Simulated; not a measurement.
# Simulated STM of Co monolayer on V(110), started ferromagnetic

What would an STM show on Co monolayer on V(110), started ferromagnetic at several biases?

Main program and level: unnamed code; plane-wave DFT, PBE, built-in PAW, in the first sound run; inputs show where later runs differ.

### Step 1. Set-up

The cell holds 10 atoms: 8 V and 2 Co. Its edges and angles: a = 4.271 Å, b = 3.020 Å, c = 25.316 Å, α = 90.0°, β = 90.0°, γ = 90.0°. Vacuum lies along c.

### Step 2. Relaxation

The structure is relaxed first, because levels and dipoles at a surface follow the positions of the outer atoms.

The input, input.yaml:

```yaml
crystal:
  lattice:
    - [4.2709249584, 0.0, 0.0]
    - [0.0, 3.02, 0.0]
    - [0.0, 0.0, 25.3157421248]
  atoms:
    - { symbol: V, position: [0.0, 0.0, 0.3357594637] }
    - { symbol: V, position: [0.5, 0.5, 0.3357594637] }
    - { symbol: V, position: [0.0, 0.5, 0.4201126093] }
    - { symbol: V, position: [0.5, 0.0, 0.4201126093] }
    - { symbol: V, position: [0.0, 0.0, 0.5044657548] }
    - { symbol: V, position: [0.5, 0.5, 0.5044657548] }
    - { symbol: V, position: [0.0, 0.5, 0.5888189003] }
    - { symbol: V, position: [0.5, 0.0, 0.5888189003] }
    - { symbol: Co, position: [0.0, 0.0, 0.6642405363], spin: 3.0 }
    - { symbol: Co, position: [0.5, 0.5, 0.6642405363], spin: 3.0 }
magnetization:
  spin_polarized: true
kpoints:
  mp_grid: { grid: [7, 9, 1] }
hamiltonian:
  xc: pbe
scf:
  occupations: { method: fermi_dirac, width: 0.1 }
  convergence: { dr2_threshold: 1.0e-08 }
efield:
  axis: 3
  dipole_correction: true
  ramp_position: 0.97
  ramp_width: 0.06
relax:
  f_tol: 0.015
  max_steps: 90
  constraints: [{ sites: [0, 1, 2, 3] }]
output:
  write_potential: true
  write_density: true
  volumetric_format: npy
```

Started as:

```sh
dft run input.yaml --threads 4 --pin off --max-ram 6144MiB --backend cpu --events-out ev --progress --plain --runs-dir out
```

Numbers of over 12 decimals in the logs are rounded to 6 here.

Log:

```text
Engine: dft, x86_64-unknown-linux-gnu
Pseudopotentials: kind: paw
Pseudopotential: V, paw, valence charge 13, recommended cutoff 420 eV (normal), V.paw
Pseudopotential: Co, paw, valence charge 17, recommended cutoff 420 eV (normal), Co.paw
Functional definition: PBE
  parameter kappa = 0.804
  parameter beta = 0.066725
  exchange = pbe_x(kappa = kappa, mu = beta*pi^2/3)
  correlation = pbe_c(beta = beta)
Crystal: 10 atoms, lattice volume = 326.527 Å³
Basis set: ecut = 420 eV, 6301 PW (Γ), exchange–correlation on 60×48×360 points (8 copies of the dense FFT grid, shifted against one another)
Bands: 87, of which v1, the nominal top of the filled ones, is band 69 counted from 1 (68 counted from 0)
Symmetry: 8 space group operations
k-points: 20 of 63
Non-local potential: V, projectors of the file, l = 0: 3, l = 1: 2, l = 2: 3, l = 3: 1
Non-local potential: Co, projectors of the file, l = 0: 3, l = 1: 2, l = 2: 3, l = 3: 1
PAW form: soft (Blöchl's): semilocal exchange-correlation on the pseudo side does not see the compensation charge
PAW one-centre angular grid: V, 590 points (default); XC on 64 Gauss nodes
PAW one-centre angular grid: Co, 590 points (default); XC on 64 Gauss nodes
Initial density: superposition of atomic densities (neutral atoms: chi_scale 0, normalization atom)
Starting moments: Σ|m| = 6 μB on 2 of 10 sites
Initial wavefunctions: pseudopotential atomic-orbital guess
Functional: x = pbe(κ = 0.804, μ = 0.219515), c = pbe(β = 0.066725)
SCF iter   1: F=—  HF=-33557.365390 eV  |F-HF|=—  |Δ(HF+E_count)|=         —  Δρ=4.44e-2 (↑4.44e-2 ↓4.13e-2)  dr2=2.13e2  dr2_m=1.26e-1  M=5.121 μB ∫|m|=5.819 μB  β_m=1.00  ethr=3.10e-3  p=-0.000 e·Å  D=-1.39e-7 V/Å  ΔV_dip=0.00 eV  dr2_dipole=5.24e-4  V_vac-E_F(+/−)=8.96/8.96 eV  ⟨swp⟩=8.4  Hψ=15962  notcnv=0
Mixer restart at iter 1: flushing history
efield: sawtooth ramp at fractional position 0.9700 (set: `efield.ramp_position`, or a place that a band, a saddle search or an elastic batch's reference lends), width 0.0600; the density the first Hamiltonian is built on has a dipole p = -0.000 e·Å; the dipole correction subtracts the counter field D = -1.39e-7 V/Å, which shifts the + side's vacuum level by +0.00 eV against the − side's; the planar-averaged density in the ramp window peaks in size at 5.3e-6 e/Å³
preconditioner: auto → LDOS  [metal: Δε(μ)=0.003 eV  Ē_g=3.794 eV  σ=0.100 eV  W_gap=0.01  n_scr=66 (ndim 8)  ℏωp=15.6 eV  f_vac=0.521  D(μ)=9.54/eV (n_scr^D=62)]
spin=Collinear: LDOS preconditioning applied to the charge; magnetization (m = ρ↑ − ρ↓) channel mixes plain (no charge-response kernel on spin).
SCF iter   2: F=—  HF=-33549.245862 eV  |F-HF|=—  |Δ(HF+E_count)|=    8.12e0  Δρ=3.03e-2 (↑3.03e-2 ↓2.08e-2)  dr2=6.25e1  dr2_m=1.50e-1  M=4.418 μB ∫|m|=5.543 μB  β_m=0.40  ethr=3.10e-3  p=-0.025 e·Å  D=-1.37e-2 V/Å  ΔV_dip=0.35 eV  dr2_dipole=2.38e0  V_vac-E_F(+/−)=7.00/6.65 eV  ⟨swp⟩=3.8  Hψ=8533  notcnv=0
density mixer auto → msr1: a metal under ldos (density of states about μ 2.89 of a free-electron gas's, 66 screened modes)
SCF iter   3: F=—  HF=-33547.531755 eV  |F-HF|=—  |Δ(HF+E_count)|=    1.71e0  Δρ=2.05e-2 (↑2.05e-2 ↓1.02e-2)  dr2=1.23e1  dr2_m=4.66e-1  M=3.659 μB ∫|m|=4.992 μB  β_m=0.54  ethr=3.10e-3  p=-0.004 e·Å  D=-2.20e-3 V/Å  ΔV_dip=0.06 eV  dr2_dipole=6.45e0  V_vac-E_F(+/−)=4.64/4.59 eV  ⟨swp⟩=3.7  Hψ=7971  notcnv=0
SCF iter   4: F=—  HF=-33547.795387 eV  |F-HF|=—  |Δ(HF+E_count)|=   2.64e-1  Δρ=1.25e-2 (↑1.25e-2 ↓1.19e-2)  dr2=1.71e0  dr2_m=3.67e-1  M=3.462 μB ∫|m|=4.629 μB  β_m=0.75  ethr=3.10e-3  p=0.039 e·Å  D=2.17e-2 V/Å  ΔV_dip=-0.55 eV  dr2_dipole=3.86e-1  V_vac-E_F(+/−)=4.70/5.25 eV  ⟨swp⟩=2.9  Hψ=4605  notcnv=0
SCF iter   5: F=—  HF=-33548.182550 eV  |F-HF|=—  |Δ(HF+E_count)|=   3.87e-1  Δρ=1.01e-2 (↑1.01e-2 ↓5.35e-3)  dr2=1.40e0  dr2_m=1.45e-1  M=3.086 μB ∫|m|=4.067 μB  β_m=0.88  ethr=1.24e-3  p=0.064 e·Å  D=3.54e-2 V/Å  ΔV_dip=-0.90 eV  dr2_dipole=5.82e-1  V_vac-E_F(+/−)=4.25/5.14 eV  ⟨swp⟩=3.1  Hψ=5497  notcnv=0
SCF iter   6: F=—  HF=-33548.359479 eV  |F-HF|=—  |Δ(HF+E_count)|=   1.77e-1  Δρ=1.30e-2 (↑7.00e-3 ↓1.30e-2)  dr2=1.21e0  dr2_m=3.28e-2  M=2.963 μB ∫|m|=3.849 μB  β_m=0.70  ethr=1.01e-3  p=0.039 e·Å  D=2.14e-2 V/Å  ΔV_dip=-0.54 eV  dr2_dipole=2.35e-1  V_vac-E_F(+/−)=4.27/4.82 eV  ⟨swp⟩=3.0  Hψ=6920  notcnv=0
SCF iter   7: F=—  HF=-33548.225562 eV  |F-HF|=—  |Δ(HF+E_count)|=         —  Δρ=4.21e-3 (↑4.02e-3 ↓4.21e-3)  dr2=6.66e-1  dr2_m=3.47e-2  M=2.745 μB ∫|m|=3.578 μB  β_m=0.70  ethr=8.80e-4  p=0.039 e·Å  D=2.14e-2 V/Å  ΔV_dip=-0.54 eV  dr2_dipole=5.01e-2  V_vac-E_F(+/−)=4.04/4.58 eV  ⟨swp⟩=2.4  Hψ=5932  notcnv=0
SCF iter   8: F=—  HF=-33548.218232 eV  |F-HF|=—  |Δ(HF+E_count)|=   7.33e-3  Δρ=1.61e-3 (↑1.42e-3 ↓1.61e-3)  dr2=3.27e-1  dr2_m=1.45e-4  M=2.741 μB ∫|m|=3.507 μB  β_m=0.63  ethr=4.83e-4  p=0.032 e·Å  D=1.76e-2 V/Å  ΔV_dip=-0.45 eV  dr2_dipole=6.05e-2  V_vac-E_F(+/−)=4.13/4.57 eV  ⟨swp⟩=1.6  Hψ=4133  notcnv=0
SCF iter   9: F=—  HF=-33548.210264 eV  |F-HF|=—  |Δ(HF+E_count)|=   7.97e-3  Δρ=3.43e-4 (↑2.64e-4 ↓3.43e-4)  dr2=7.54e-3  dr2_m=6.11e-5  M=2.758 μB ∫|m|=3.504 μB  β_m=0.74  ethr=2.37e-4  p=0.035 e·Å  D=1.95e-2 V/Å  ΔV_dip=-0.49 eV  dr2_dipole=2.46e-3  V_vac-E_F(+/−)=4.23/4.72 eV  ⟨swp⟩=1.7  Hψ=3744  notcnv=0
SCF iter  10: F=—  HF=-33548.209751 eV  |F-HF|=—  |Δ(HF+E_count)|=   5.13e-4  Δρ=1.63e-4 (↑1.57e-4 ↓1.63e-4)  dr2=8.36e-4  dr2_m=5.55e-5  M=2.765 μB ∫|m|=3.506 μB  β_m=0.76  ethr=5.46e-6  p=0.038 e·Å  D=2.08e-2 V/Å  ΔV_dip=-0.53 eV  dr2_dipole=4.76e-4  V_vac-E_F(+/−)=4.24/4.77 eV  ⟨swp⟩=2.3  Hψ=4685  notcnv=0
SCF iter  11: F=—  HF=-33548.209786 eV  |F-HF|=—  |Δ(HF+E_count)|=   3.51e-5  Δρ=7.57e-5 (↑7.57e-5 ↓6.90e-5)  dr2=3.02e-5  dr2_m=1.26e-5  M=2.770 μB ∫|m|=3.510 μB  β_m=0.85  ethr=6.06e-7  p=0.037 e·Å  D=2.05e-2 V/Å  ΔV_dip=-0.52 eV  dr2_dipole=1.28e-7  V_vac-E_F(+/−)=4.24/4.76 eV  ⟨swp⟩=2.0  Hψ=4208  notcnv=0
SCF iter  12: F=—  HF=-33548.209793 eV  |F-HF|=—  |Δ(HF+E_count)|=   7.71e-6  Δρ=3.90e-5 (↑3.90e-5 ↓3.78e-5)  dr2=2.16e-5  dr2_m=2.81e-6  M=2.772 μB ∫|m|=3.514 μB  β_m=0.80  ethr=2.19e-8  p=0.037 e·Å  D=2.06e-2 V/Å  ΔV_dip=-0.52 eV  dr2_dipole=5.21e-6  V_vac-E_F(+/−)=4.25/4.77 eV  ⟨swp⟩=3.1  Hψ=6834  notcnv=0
SCF iter  13: F=—  HF=-33548.209794 eV  |F-HF|=—  |Δ(HF+E_count)|=   8.33e-7  Δρ=3.18e-5 (↑3.18e-5 ↓2.35e-5)  dr2=3.28e-6  dr2_m=1.56e-6  M=2.773 μB ∫|m|=3.517 μB  β_m=0.77  ethr=1.56e-8  p=0.037 e·Å  D=2.07e-2 V/Å  ΔV_dip=-0.52 eV  dr2_dipole=1.80e-8  V_vac-E_F(+/−)=4.25/4.77 eV  ⟨swp⟩=2.1  Hψ=5011  notcnv=0
[...]
SCF iter   8: F=—  HF=-33548.271801 eV  |F-HF|=—  |Δ(HF+E_count)|=   7.77e-6  Δρ=4.51e-5 (↑1.83e-5 ↓4.51e-5)  dr2=2.36e-5  dr2_m=8.74e-7  M=2.685 μB ∫|m|=3.326 μB  β_m=0.74  ethr=2.22e-8  p=0.040 e·Å  D=2.21e-2 V/Å  ΔV_dip=-0.56 eV  dr2_dipole=3.67e-6  V_vac-E_F(+/−)=4.23/4.79 eV  ⟨swp⟩=3.2  Hψ=6194  notcnv=0
SCF iter   9: F=—  HF=-33548.271800 eV  |F-HF|=—  |Δ(HF+E_count)|=   1.62e-6  Δρ=1.07e-5 (↑1.07e-5 ↓8.10e-6)  dr2=6.61e-7  dr2_m=1.60e-7  M=2.685 μB ∫|m|=3.326 μB  β_m=0.74  ethr=1.71e-8  p=0.040 e·Å  D=2.21e-2 V/Å  ΔV_dip=-0.56 eV  dr2_dipole=3.96e-8  V_vac-E_F(+/−)=4.23/4.79 eV  ⟨swp⟩=2.0  Hψ=4664  notcnv=0
SCF iter  10: F=—  HF=-33548.271800 eV  |F-HF|=—  |Δ(HF+E_count)|=   1.62e-7  Δρ=7.39e-6 (↑5.49e-6 ↓7.39e-6)  dr2=3.27e-7  dr2_m=7.11e-8  M=2.685 μB ∫|m|=3.327 μB  β_m=0.76  ethr=4.79e-10  p=0.040 e·Å  D=2.21e-2 V/Å  ΔV_dip=-0.56 eV  dr2_dipole=1.80e-8  V_vac-E_F(+/−)=4.23/4.79 eV  ⟨swp⟩=2.8  Hψ=6507  notcnv=0
SCF iter  11: F=—  HF=-33548.271800 eV  |F-HF|=—  |Δ(HF+E_count)|=   7.37e-8  Δρ=4.18e-6 (↑3.12e-6 ↓4.18e-6)  dr2=6.37e-8  dr2_m=2.29e-8  M=2.686 μB ∫|m|=3.327 μB  β_m=0.77  ethr=2.37e-10  p=0.040 e·Å  D=2.21e-2 V/Å  ΔV_dip=-0.56 eV  dr2_dipole=6.77e-9  V_vac-E_F(+/−)=4.23/4.79 eV  ⟨swp⟩=2.3  Hψ=4947  notcnv=0
SCF iter  12: F=—  HF=-33548.271800 eV  |F-HF|=—  |Δ(HF+E_count)|=   9.87e-9  Δρ=2.04e-6 (↑2.04e-6 ↓1.84e-6)  dr2=6.29e-8  dr2_m=5.52e-9  M=2.686 μB ∫|m|=3.327 μB  β_m=0.67  ethr=4.62e-11  p=0.040 e·Å  D=2.21e-2 V/Å  ΔV_dip=-0.56 eV  dr2_dipole=1.47e-8  V_vac-E_F(+/−)=4.23/4.79 eV  ⟨swp⟩=2.9  Hψ=6541  notcnv=0
SCF iter  13: F=—  HF=-33548.271800 eV  |F-HF|=—  |Δ(HF+E_count)|=   7.98e-9  Δρ=9.93e-7 (↑9.93e-7 ↓7.27e-7)  dr2=2.27e-9  dr2_m=2.09e-9  M=2.686 μB ∫|m|=3.327 μB  β_m=0.83  ethr=4.56e-11  p=0.040 e·Å  D=2.21e-2 V/Å  ΔV_dip=-0.56 eV  dr2_dipole=6.53e-10  V_vac-E_F(+/−)=4.23/4.79 eV  ⟨swp⟩=2.0  Hψ=4773  notcnv=0
SCF iter  14: F=—  HF=-33548.271800 eV  |F-HF|=—  |Δ(HF+E_count)|=   4.13e-9  Δρ=8.83e-7 (↑7.27e-7 ↓8.83e-7)  dr2=1.62e-8  dr2_m=1.53e-9  M=2.685 μB ∫|m|=3.327 μB  β_m=0.92  ethr=1.64e-12  p=0.040 e·Å  D=2.21e-2 V/Å  ΔV_dip=-0.56 eV  dr2_dipole=7.34e-9  V_vac-E_F(+/−)=4.23/4.79 eV  ⟨swp⟩=3.1  Hψ=6856  notcnv=0
SCF iter  15: F=—  HF=-33548.271800 eV  |F-HF|=—  |Δ(HF+E_count)|=   2.28e-9  Δρ=9.08e-7 (↑4.41e-7 ↓9.08e-7)  dr2=1.50e-8  dr2_m=5.48e-10  M=2.685 μB ∫|m|=3.327 μB  β_m=0.96  ethr=1.64e-12  p=0.040 e·Å  D=2.21e-2 V/Å  ΔV_dip=-0.56 eV  dr2_dipole=5.78e-9  V_vac-E_F(+/−)=4.23/4.79 eV  ⟨swp⟩=2.6  Hψ=6303  notcnv=0
SCF iter  16: F=—  HF=-33548.271800 eV  |F-HF|=—  |Δ(HF+E_count)|=   1.65e-9  Δρ=6.15e-7 (↑4.04e-7 ↓6.15e-7)  dr2=1.36e-8  dr2_m=3.54e-10  M=2.685 μB ∫|m|=3.328 μB  β_m=0.79  ethr=1.64e-12  p=0.040 e·Å  D=2.21e-2 V/Å  ΔV_dip=-0.56 eV  dr2_dipole=5.27e-9  V_vac-E_F(+/−)=4.23/4.79 eV  ⟨swp⟩=2.8  Hψ=6774  notcnv=0
SCF iter  17: F=-33548.271800 eV  HF=-33548.271800 eV  |F-HF|=1.29e-8  |Δ(HF+E_count)|=  7.28e-12  Δρ=7.58e-7 (↑2.03e-7 ↓7.58e-7)  dr2=9.77e-9  dr2_m=3.40e-10  M=2.685 μB ∫|m|=3.328 μB  ethr=1.64e-12  p=0.040 e·Å  D=2.21e-2 V/Å  ΔV_dip=-0.56 eV  dr2_dipole=3.74e-9  V_vac-E_F(+/−)=4.23/4.79 eV  ⟨swp⟩=5.7  Hψ=19343  notcnv=0
SCF 3 converged in 17 iterations: F = -33548.271800 eV  dr2 = 9.77e-9
relax step   3: F+E_penalty+E_count = -33548.27179993 eV  Δ(F+E_penalty+E_count) = -1.430e-2 eV  max|allowed force component| = 1.497e-2 eV/Å  Δτ_max = 0.0676 Å  (17 SCF iters, accepted)
NSCF: frozen V_eff on 20 k-points
the search or the solves at the SCF's close seem to have found levels that the self-consistency loop had missed (the run counts 1). By its estimate they hold under 1e-12 electrons; where the run keeps them, the occupations were computed again with them
WARN: The output density's exchange-correlation potential varies sharply where the density is thin. Do not read a vacuum level from v_tot or v_xc, or from such a field of the output density. On a cell that repeats whose density bears no net charge and no dipole along the vacuum's axis use v_es (v_loc + v_h of the components); under efield.dipole_correction with no amplitude use v_es + v_field, which holds any externa [...]
SCF converged after 17 iterations
Magnetization: 2.6852 μB (70.3426 up, 67.6574 down)
Absolute magnetization: 3.3697 μB (∫|ρ↑−ρ↓|, with the PAW one-centre terms)
Spin contamination: 0.6330 ħ² per cell (⟨S²⟩ above its minimum at these occupations)
Per-site moments (μB) at R_I (Å): [(-0.014652, 1.078851), (-0.014652, 1.078851), (0.016594, 1.057358), (0.016594, 1.057358), (0.00358495, 1.057358), (0.00358495, 1.057358), (0.036835, 0.975459), (0.036835, 0.975459), (1.345470, 0.975459), (1.345470, 0.975459)]
Free energy (F): -33548.271800 eV
Harris-Foulkes:  -33548.271800 eV  (|F-HF|=1.29e-8)
Internal energy: -33547.781235 eV  (E = F + TS)
E sigma→0 (E₀):  -33548.026517 eV
Entropy (-TS):   -0.490565 eV (-49.057 meV/atom)
Fermi energy:    4.146039 eV
Dipole field:    D = 0.022210 V/Å  (p = 0.040077 e·Å, saw-weighted, corrected)
Work function:   Φ+ = 4.2316 eV   Φ− = 4.7939 eV
Levels:          The Fermi level and band energies are counted from a zero that moves with the ramp; work functions are not
--- Per-component energies (eV) ---
  E_band       = -3434.636562
  E_kinetic    = 3588.924536
  E_local      = -212350.257137  (includes V_loc(G=0)·N_el)
  E_nonlocal   = 551.850922
  E_hartree    = 104534.168005
  E_xc         = -1354.517741
  E_vxc        = -1723.613830  (∫ρ·V_xc dr)
  E_paw        = -11937.415954  (= ΣΔE_a)
  E_vpaw       = -2569.170287  (= ΣTr[D̂ρ^β])
  E_aug_tail   = 0.002258  (compensation charges beyond the density's cutoff)
  E_efield     = 0.000445  (sawtooth field / dipole correction)
  E_vefield    = -0.710525  (∫n·V_field dr)
  E_ewald      = 83419.463432
  E_smearing   = -0.490565  (= −TS)
  E_closure    = 0.000000  (closes the sum)
  Σ components = -33548.271800   (vs F -33548.271800, Δ=0.00e0)
--- Forces (eV/Å), atoms counted from 1 ---
  atom   1  V     -0.00000000     0.00000000     0.50583808
  atom   2  V     -0.00000000     0.00000000     0.50583808
  atom   3  V      0.00000000    -0.00000000    -0.50694807
  atom   4  V     -0.00000000    -0.00000000    -0.50694807
  atom   5  V      0.00000000    -0.00000000    -0.01496951
  atom   6  V      0.00000000    -0.00000000    -0.01496951
  atom   7  V      0.00000000     0.00000000     0.01159007
  atom   8  V      0.00000000     0.00000000     0.01159007
  atom   9  Co    -0.00000000     0.00000000     0.00445580
  atom  10  Co    -0.00000000     0.00000000     0.00445580
  max |Σ_I F_I| component: 6.73e-5 eV/Å
--- Band table (eV; the first three rows and the last of 40) ---
  k-point 0 ↑: bands = [... 65 lower, 3.8105, 3.8577, 4.2879, 4.3574, 4.3972, 4.4742, 4.7036, 4.8140, ... 14 higher]
  k-point 1 ↑: bands = [... 65 lower, 3.7714, 3.7987, 4.0385, 4.1370, 4.3221, 4.4135, 4.5507, 4.9097, ... 14 higher]
  k-point 2 ↑: bands = [... 65 lower, 3.5610, 3.6882, 3.7001, 3.7404, 4.1485, 4.2597, 4.3325, 4.5148, ... 14 higher]
  k-point 19 ↓: bands = [... 65 lower, 4.2019, 4.3532, 4.3698, 4.4155, 4.4547, 4.5670, 4.8558, 5.2669, ... 14 higher]
--- Relaxed structure (3 steps of the walk, 3 accepted, 0 SCFs on fresh bases) ---
  F+E_penalty+E_count = -33548.27179993 eV   max|allowed force component| = 1.497e-2 eV/Å
  atoms:
    - { symbol: V, position: [0.0, 0.0, 0.3357594637] }
    - { symbol: V, position: [0.5, 0.500000, 0.3357594637] }
    - { symbol: V, position: [0.0, 0.500000, 0.4201126093] }
    - { symbol: V, position: [0.5, 0.0, 0.4201126093] }
    - { symbol: V, position: [0, -1.1789868768129224e-18, 0.501932] }
    - { symbol: V, position: [0.5, 0.500000, 0.501932] }
    - { symbol: V, position: [0.0, 0.500000, 0.585304] }
    - { symbol: V, position: [0.5, -1.6356972688216643e-18, 0.585304] }
    - { symbol: Co, position: [0, -3.2804850580074176e-18, 0.657191] }
    - { symbol: Co, position: [0.5, 0.500000, 0.657191] }
```

Wall time 89 s (4 threads of Intel Xeon Platinum 8559C (Emerald Rapids), shared host); peak memory 1.5 GiB; 5.8 min of CPU time.

Step by step:

| step | energy less that of the first step (eV) | largest force component (eV/Å) |
| --- | --- | --- |
| 1 | 0.0000 | 0.4554 |
| 2 | -0.0477 | 0.2568 |
| 3 | -0.0620 | 0.0150 |

The run keeps the 8 symmetry operations that it works with, so distortions that break them were not tested.

The atoms that moved most (Å):

| atom | dx | dy | dz | length |
| --- | --- | --- | --- | --- |
| Co10 | 0.000 | 0.000 | -0.178 | 0.178 |
| Co9 | 0.000 | 0.000 | -0.178 | 0.178 |
| V7 | 0.000 | 0.000 | -0.089 | 0.089 |
| V8 | 0.000 | 0.000 | -0.089 | 0.089 |
| V5 | 0.000 | 0.000 | -0.064 | 0.064 |
| V6 | 0.000 | 0.000 | -0.064 | 0.064 |

Final coordinates:

```cif
data_structure
_symmetry_space_group_name_H-M 'P 1'
_symmetry_Int_Tables_number 1
_cell_length_a 4.2709
_cell_length_b 3.0200
_cell_length_c 25.3157
_cell_angle_alpha 90.000
_cell_angle_beta 90.000
_cell_angle_gamma 90.000
_cell_volume 326.53
loop_
_atom_site_label
_atom_site_type_symbol
_atom_site_fract_x
_atom_site_fract_y
_atom_site_fract_z
_atom_site_occupancy
V1 V 0.00000 0.00000 0.33576 1
V2 V 0.50000 0.50000 0.33576 1
V3 V 0.00000 0.50000 0.42011 1
V4 V 0.50000 0.00000 0.42011 1
V5 V 0.00000 0.00000 0.50193 1
V6 V 0.50000 0.50000 0.50193 1
V7 V 0.00000 0.50000 0.58530 1
V8 V 0.50000 0.00000 0.58530 1
Co9 Co 0.00000 0.00000 0.65719 1
Co10 Co 0.50000 0.50000 0.65719 1
```

Numbers from this step:

```yaml
energy_at_zero_smearing: -33548.0265 eV
total_moment: 2.685 μB
work_function_upper_face: 4.232 eV
work_function_lower_face: 4.794 eV
dipole_along_the_normal: 0.04008 e·Å
step_between_the_vacuum_levels: -0.5622 eV
```

Site moment by atom:

| atom | site moment (μB) |
| --- | --- |
| V1 | -0.01 |
| V2 | -0.01 |
| V3 | 0.02 |
| V4 | 0.02 |
| V5 | 0.00 |
| V6 | 0.00 |
| V7 | 0.04 |
| V8 | 0.04 |
| Co9 | 1.35 |
| Co10 | 1.35 |

The relaxation took 3 steps and lowered the energy by 0.062 eV; the largest force on the free atoms ends at 0.015 eV/Å.

The work function of the upper face is 4.23 eV.

(Part 1 of 3 ends here.)

[Logs are printed without paths, hosts, clocks, repeated set-up lines and the standing remarks that a program may print on its own settings, such as how far it seeks lower states.]

[Hosts, paths, dates, database ids (printed as entryN), source tags and the programs' standing remarks are cut or masked in the printed files.]
